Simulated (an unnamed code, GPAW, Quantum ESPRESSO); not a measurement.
# Simulated XPS, UPS and emission spectra of Mg, part 3 of 9

Wanted: projected DOS of Mg, weighted into photoemission and X-ray emission spectra, at several levels of theory.

unnamed code, Quantum ESPRESSO 7.5 and GPAW 26.7.0; DFT, PBE, plane-wave PAW, default files, scalar-relativistic (the session's first sound run).

So far. Step 2 (Self-consistent run, DOS and bands): At the Fermi level the DOS is 1.60 states/eV a cell.

## (4) The same cell in Quantum ESPRESSO

This step: DFT, PBE, plane waves, ultrasoft GBRV pseudopotentials, scalar-relativistic (Quantum ESPRESSO 7.5).

The main run's cell is run in Quantum ESPRESSO, with other potentials, to see which digits hang on the program.

Input file scf.in:

```
&control
  calculation = 'scf'
  prefix = 'pes'
  outdir = './tmp'
  pseudo_dir = './pp'
  tprnfor = .true.
  tstress = .true.
/
&system
  ibrav = 0
  nat = 4
  ntyp = 1
  ecutwfc = 40.0
  ecutrho = 200.0
  occupations = 'smearing'
  nbnd = 32
  smearing = 'fd'
  degauss = 0.00367
/
&electrons
  conv_thr = 4e-09
  mixing_beta = 0.5
  electron_maxstep = 120
/
ATOMIC_SPECIES
Mg 24.3050 mg_pbe_v1.4.uspp.F.UPF
CELL_PARAMETERS angstrom
 3.176826166 0.000000000 0.000000000
 -1.588413083 2.751212163 0.000000000
 0.000000000 0.000000000 10.318862010
ATOMIC_POSITIONS crystal
Mg 0.666666667 0.333333333 0.750000000
Mg 0.000000000 0.000000000 0.500000000
Mg 0.333333333 0.666666667 0.250000000
Mg 0.000000000 0.000000000 0.000000000
K_POINTS automatic
12 12 4 0 0 0
```

Started as:

```
OMP_NUM_THREADS=1 mpirun -n 4 pw.x -nk 4 -in scf.in > scf.out
```

The log of the run:

```text
Program PWSCF v.7.5 starts

     This program is part of the open-source Quantum ESPRESSO suite
     for quantum simulation of materials; please cite
         "P. Giannozzi et al., J. Phys.:Condens. Matter 21 395502 (2009);
         "P. Giannozzi et al., J. Phys.:Condens. Matter 29 465901 (2017);
         "P. Giannozzi et al., J. Chem. Phys. 152 154105 (2020);
          URL
     in publications or presentations arising from this work. More details at

     Parallel version (MPI & OpenMP), running on       4 processor cores
     Number of MPI processes:                 4
     Threads/MPI process:                     1

     MPI processes distributed on     1 nodes
     81869 MiB available memory on the printing compute node when the environment starts

     Current dimensions of program PWSCF are:
     Max number of different atomic species (ntypx) = 10
     Max number of k-points (npk) =  40000
     Max angular momentum in pseudopotentials (lmaxx) =  4
     Message from routine setup:
     using ibrav=0 with symmetry is DISCOURAGED, use correct ibrav instead

     K-points division:     npool     =       4
     Subspace diagonalization in iterative solution of the eigenvalue problem:
     a serial algorithm will be used

     G-vector sticks info
     --------------------
     sticks:   dense  smooth     PW     G-vecs:    dense   smooth      PW
     Sum         499     397    121                29133    20743    3607

     Using Slab Decomposition

     bravais-lattice index     =            0
     lattice parameter (alat)  =       6.0033  a.u.
     unit-cell volume          =     608.6196 (a.u.)^3
     number of atoms/cell      =            4
     number of atomic types    =            1
     number of electrons       =        40.00
     number of Kohn-Sham states=           32
     kinetic-energy cutoff     =      40.0000  Ry
     charge density cutoff     =     200.0000  Ry
     scf convergence threshold =      4.0E-09
     mixing beta               =       0.5000
     number of iterations used =            8  plain     mixing
     Exchange-correlation=  SLA  PW   PBX  PBC
                           (   1   4   3   4   0   0   0)

     celldm(1)=   6.003331  celldm(2)=   0.000000  celldm(3)=   0.000000
     celldm(4)=   0.000000  celldm(5)=   0.000000  celldm(6)=   0.000000

     crystal axes: (cart. coord. in units of alat)
               a(1) = (   1.000000   0.000000   0.000000 )
               a(2) = (  -0.500000   0.866025   0.000000 )
               a(3) = (   0.000000   0.000000   3.248167 )

     reciprocal axes: (cart. coord. in units 2 pi/alat)
               b(1) = (  1.000000  0.577350 -0.000000 )
               b(2) = (  0.000000  1.154701  0.000000 )
               b(3) = (  0.000000 -0.000000  0.307866 )

     PseudoPot. # 1 for Mg read from file:
     ./pp/mg_pbe_v1.4.uspp.F.UPF
     Pseudo is Ultrasoft, Zval = 10.0
     Generated by new atomic code, or converted to UPF format
     Using radial grid of  821 points,  7 beta functions with:
                l(1) =   0
                l(2) =   0
                l(3) =   0
                l(4) =   1
                l(5) =   1
                l(6) =   2
                l(7) =   2
     Q(r) pseudized with  8 coefficients,  rinner =    1.200   1.200   1.200
                                                       1.200   1.200

     atomic species   valence    mass     pseudopotential
     Mg               10.00    24.30500     Mg( 1.00)

     24 Sym. Ops., with inversion, found (12 have fractional translation)

   Cartesian axes

     site n.     atom                  positions (alat units)
         1        Mg     tau(   1) = (   0.5000000   0.2886751   2.4361253  )
         2        Mg     tau(   2) = (   0.0000000   0.0000000   1.6240835  )
         3        Mg     tau(   3) = (  -0.0000000   0.5773503   0.8120418  )
         4        Mg     tau(   4) = (   0.0000000   0.0000000   0.0000000  )

     number of k points=    57  Fermi-Dirac smearing, width (Ry)=  0.0037
                       cart. coord. in units 2pi/alat
        k(    1) = (   0.0000000   0.0000000   0.0000000), wk =   0.0034722
        k(    2) = (   0.0000000   0.0000000   0.0769665), wk =   0.0069444
        k(    3) = (   0.0000000   0.0000000  -0.1539330), wk =   0.0034722
        k(    4) = (   0.0000000   0.0962250   0.0000000), wk =   0.0208333
        k(    5) = (   0.0000000   0.0962250   0.0769665), wk =   0.0416667
        k(    6) = (   0.0000000   0.0962250  -0.1539330), wk =   0.0208333
        k(    7) = (   0.0000000   0.1924501   0.0000000), wk =   0.0208333
        k(    8) = (   0.0000000   0.1924501   0.0769665), wk =   0.0416667
        k(    9) = (   0.0000000   0.1924501  -0.1539330), wk =   0.0208333
        k(   10) = (   0.0000000   0.2886751   0.0000000), wk =   0.0208333
        k(   11) = (   0.0000000   0.2886751   0.0769665), wk =   0.0416667
        k(   12) = (   0.0000000   0.2886751  -0.1539330), wk =   0.0208333
        k(   13) = (   0.0000000   0.3849002   0.0000000), wk =   0.0208333
        k(   14) = (   0.0000000   0.3849002   0.0769665), wk =   0.0416667
        k(   15) = (   0.0000000   0.3849002  -0.1539330), wk =   0.0208333
        k(   16) = (   0.0000000   0.4811252   0.0000000), wk =   0.0208333
[...]
k(   50) = (   0.2500000   0.4330127   0.0769665), wk =   0.0416667
        k(   51) = (   0.2500000   0.4330127  -0.1539330), wk =   0.0208333
        k(   52) = (   0.2500000   0.5292377   0.0000000), wk =   0.0416667
        k(   53) = (   0.2500000   0.5292377   0.0769665), wk =   0.0833333
        k(   54) = (   0.2500000   0.5292377  -0.1539330), wk =   0.0416667
        k(   55) = (   0.3333333   0.5773503   0.0000000), wk =   0.0069444
        k(   56) = (   0.3333333   0.5773503   0.0769665), wk =   0.0138889
        k(   57) = (   0.3333333   0.5773503  -0.1539330), wk =   0.0069444

     Dense  grid:    29133 G-vectors     FFT dimensions: (  27,  27,  90)

     Smooth grid:    20743 G-vectors     FFT dimensions: (  25,  25,  80)

     Initial potential from superposition of free atoms

     starting charge      38.7991, renormalised to      40.0000
     Starting wfcs are   20 randomized atomic wfcs +   12 random wfcs

     Self-consistent Calculation

     iteration #  1     ecut=    40.00 Ry     beta= 0.50
     Davidson diagonalization with overlap
[...]
Davidson diagonalization with overlap
     ethr =  2.85E-09,  avg # of iterations =  2.0

     total energy              =    -501.29307098 Ry
     estimated scf accuracy    <       0.00000004 Ry

     iteration #  7     ecut=    40.00 Ry     beta= 0.50
     Davidson diagonalization with overlap
     ethr =  1.07E-10,  avg # of iterations =  2.0

     End of self-consistent calculation

          k = 0.0000 0.0000 0.0000 (  2559 PWs)   bands (ev):

   -70.4297 -70.4292 -70.4242 -70.4237 -37.2168 -37.2022 -37.1964 -37.1872
   -37.1872 -37.1860 -37.1860 -37.1816 -37.1813 -37.1813 -37.1801 -37.1801
    -1.4549  -0.0446  -0.0443   3.8444   4.3097  10.6276  10.6367  16.6288
    16.6288  16.7127  16.7127  17.3926  17.3926  17.4228  17.4229  17.7701

          k = 0.0000 0.0000 0.0770 (  2565 PWs)   bands (ev):

   -70.4296 -70.4293 -70.4241 -70.4238 -37.2155 -37.2065 -37.1920 -37.1870
   -37.1870 -37.1862 -37.1862 -37.1829 -37.1811 -37.1811 -37.1803 -37.1803
    -1.3660  -0.6586   0.7386   2.7880   5.5188   8.7872  12.5983  16.6504
    16.6887  16.6887  16.7633  16.7633  17.2232  17.2232  17.2625  17.2625

          k = 0.0000 0.0000-0.1539 (  2560 PWs)   bands (ev):

   -70.4295 -70.4295 -70.4240 -70.4240 -37.2119 -37.2119 -37.1867 -37.1867
   -37.1867 -37.1867 -37.1866 -37.1866 -37.1806 -37.1806 -37.1806 -37.1806
    -1.1000  -1.1000   1.6858   1.6858   7.0785   7.0785  14.6499  14.6499
    16.8181  16.8181  16.8181  16.8181  17.0679  17.0679  17.0679  17.0679

          k = 0.0000 0.0962 0.0000 (  2573 PWs)   bands (ev):

   -70.4295 -70.4291 -70.4241 -70.4236 -37.2161 -37.2023 -37.1968 -37.1888
   -37.1877 -37.1871 -37.1864 -37.1827 -37.1819 -37.1818 -37.1817 -37.1805
    -1.3160   0.0919   0.0922   3.9702   4.4443  10.7298  10.7460  14.3859
    15.4164  15.4182  15.4979  16.3891  16.5499  16.5595  17.5757  17.9556

          k = 0.0000 0.0962 0.0770 (  2577 PWs)   bands (ev):

[...]
k = 0.0000 0.0962-0.1539 (  2562 PWs)   bands (ev):

[...]
k = 0.0000 0.1925 0.0000 (  2589 PWs)   bands (ev):

[...]
k = 0.0000 0.1925 0.0770 (  2585 PWs)   bands (ev):

[...]
k = 0.0000 0.1925-0.1539 (  2598 PWs)   bands (ev):

[...]
k = 0.0000 0.2887 0.0000 (  2592 PWs)   bands (ev):

[...]
k = 0.0000 0.2887 0.0770 (  2590 PWs)   bands (ev):

[...]
k = 0.0000 0.2887-0.1539 (  2574 PWs)   bands (ev):

[...]
k = 0.0000 0.3849 0.0000 (  2588 PWs)   bands (ev):

[...]
k = 0.0000 0.3849 0.0770 (  2594 PWs)   bands (ev):

[...]
k = 0.0000 0.3849-0.1539 (  2586 PWs)   bands (ev):

[...]
k = 0.0000 0.4811 0.0000 (  2596 PWs)   bands (ev):

[...]
k = 0.0000 0.4811 0.0770 (  2599 PWs)   bands (ev):

[...]
k = 0.0000 0.4811-0.1539 (  2606 PWs)   bands (ev):

[...]
k = 0.0000-0.5774 0.0000 (  2600 PWs)   bands (ev):

[...]
k = 0.0000-0.5774 0.0770 (  2602 PWs)   bands (ev):

[...]
k = 0.0000-0.5774-0.1539 (  2608 PWs)   bands (ev):

[...]
k = 0.0833 0.1443 0.0000 (  2592 PWs)   bands (ev):

[...]
k = 0.0833 0.1443 0.0770 (  2577 PWs)   bands (ev):

[...]
k = 0.0833 0.1443-0.1539 (  2574 PWs)   bands (ev):

[...]
k = 0.0833 0.2406 0.0000 (  2591 PWs)   bands (ev):

[...]
k = 0.0833 0.2406 0.0770 (  2591 PWs)   bands (ev):

[...]
k = 0.0833 0.2406-0.1539 (  2592 PWs)   bands (ev):

[...]
k = 0.0833 0.3368-0.1539 (  2590 PWs)   bands (ev):

[...]
k = 0.0833 0.4330-0.1539 (  2602 PWs)   bands (ev):

[...]
k = 0.0833 0.5292-0.1539 (  2608 PWs)   bands (ev):

[...]
k = 0.1667 0.2887-0.1539 (  2584 PWs)   bands (ev):

[...]
k = 0.1667 0.3849-0.1539 (  2604 PWs)   bands (ev):

[...]
k = 0.1667 0.4811-0.1539 (  2612 PWs)   bands (ev):

[...]
k = 0.1667 0.5774 0.0000 (  2624 PWs)   bands (ev):

[...]
k = 0.1667 0.5774 0.0770 (  2614 PWs)   bands (ev):

[...]
k = 0.1667 0.5774-0.1539 (  2612 PWs)   bands (ev):

[...]
k = 0.2500 0.4330 0.0000 (  2608 PWs)   bands (ev):

[...]
k = 0.2500 0.4330 0.0770 (  2607 PWs)   bands (ev):

[...]
k = 0.2500 0.4330-0.1539 (  2624 PWs)   bands (ev):

[...]
k = 0.2500 0.5292 0.0000 (  2626 PWs)   bands (ev):

[...]
k = 0.2500 0.5292 0.0770 (  2624 PWs)   bands (ev):

[...]
k = 0.2500 0.5292-0.1539 (  2628 PWs)   bands (ev):

[...]
k = 0.3333 0.5774 0.0000 (  2622 PWs)   bands (ev):

[...]
k = 0.3333 0.5774 0.0770 (  2634 PWs)   bands (ev):

   -70.4269 -70.4269 -70.4219 -70.4219 -37.2090 -37.2072 -37.2072 -37.2050
   -37.2038 -37.2038 -37.1980 -37.1980 -37.1916 -37.1916 -37.1916 -37.1877
     5.0098   5.0098   5.0413   5.5623   5.6602   5.6602   7.0531   7.0531
     7.5012   9.1550   9.2397   9.2397  11.8279  11.8279  12.3725  15.1680

          k = 0.3333 0.5774-0.1539 (  2628 PWs)   bands (ev):

   -70.4269 -70.4269 -70.4219 -70.4219 -37.2077 -37.2077 -37.2072 -37.2072
   -37.2024 -37.2024 -37.1991 -37.1991 -37.1914 -37.1914 -37.1894 -37.1894
     5.1555   5.1555   5.2562   5.2562   5.3786   5.3786   7.5239   7.5239
     8.2572   8.2572   8.6016   8.6016  12.9080  12.9080  13.7436  13.7436

     the Fermi energy is     5.4965 ev

!    total energy              =    -501.29307099 Ry
     estimated scf accuracy    <          1.4E-09 Ry
     smearing contrib. (-TS)   =      -0.00120124 Ry
     internal energy E=F+TS    =    -501.29186975 Ry

     The total energy is F=E-TS. E is the sum of the following terms:
     one-electron contribution =    -417.10023054 Ry
     hartree contribution      =     199.75317116 Ry
     xc contribution           =     -67.54342431 Ry
     ewald contribution        =    -216.40138606 Ry

     convergence has been achieved in   7 iterations

     Forces acting on atoms (cartesian axes, Ry/au):

     atom    1 type  1   force =     0.00000000    0.00000000   -0.00000000
     atom    2 type  1   force =     0.00000000    0.00000000    0.00000000
     atom    3 type  1   force =    -0.00000000   -0.00000000    0.00000000
     atom    4 type  1   force =     0.00000000    0.00000000   -0.00000000

     Total force =     0.000000     Total SCF correction =     0.000000

     Computing stress (Cartesian axis) and pressure

          total   stress  (Ry/bohr**3)                   (kbar)     P=        7.01
   0.00006200   0.00000000   0.00000000            9.12        0.00        0.00
   0.00000000   0.00006200  -0.00000000            0.00        9.12       -0.00
   0.00000000  -0.00000000   0.00001888            0.00       -0.00        2.78

     XML data file, charge density, pseudopotentials, collected wavefunctions

     Called by init_run:

     Called by electrons:

     Called by c_bands:

     Called by *egterg:

     Called by h_psi:

     General routines

     Parallel routines

=------------------------------------------------------------------------------=
   JOB DONE.
=------------------------------------------------------------------------------=
```

This step gave:

```yaml
free_energy: -6820.4397 eV
fermi_energy: 5.496 eV
pressure: 0.701 GPa
```

The run ends at a pressure of 0.70 GPa.

(Continued in part 4 of 9.)

[Logs are printed without paths, hosts, clocks, repeated set-up lines and the standing remarks that a program may print on its own settings, such as how far it seeks lower states.]

[Hosts, paths, dates, database ids (printed as entryN), source tags and the programs' standing remarks are cut or masked in the printed files.]

[Maps of the electrostatic potential energy from the unnamed code leave out the sawtooth potential of an applied field or a dipole correction, so their vacuum need not be flat; work functions include it.]

[Peak lists hold at most the 14 tallest peaks of each spectrum; further lines can be left out.]
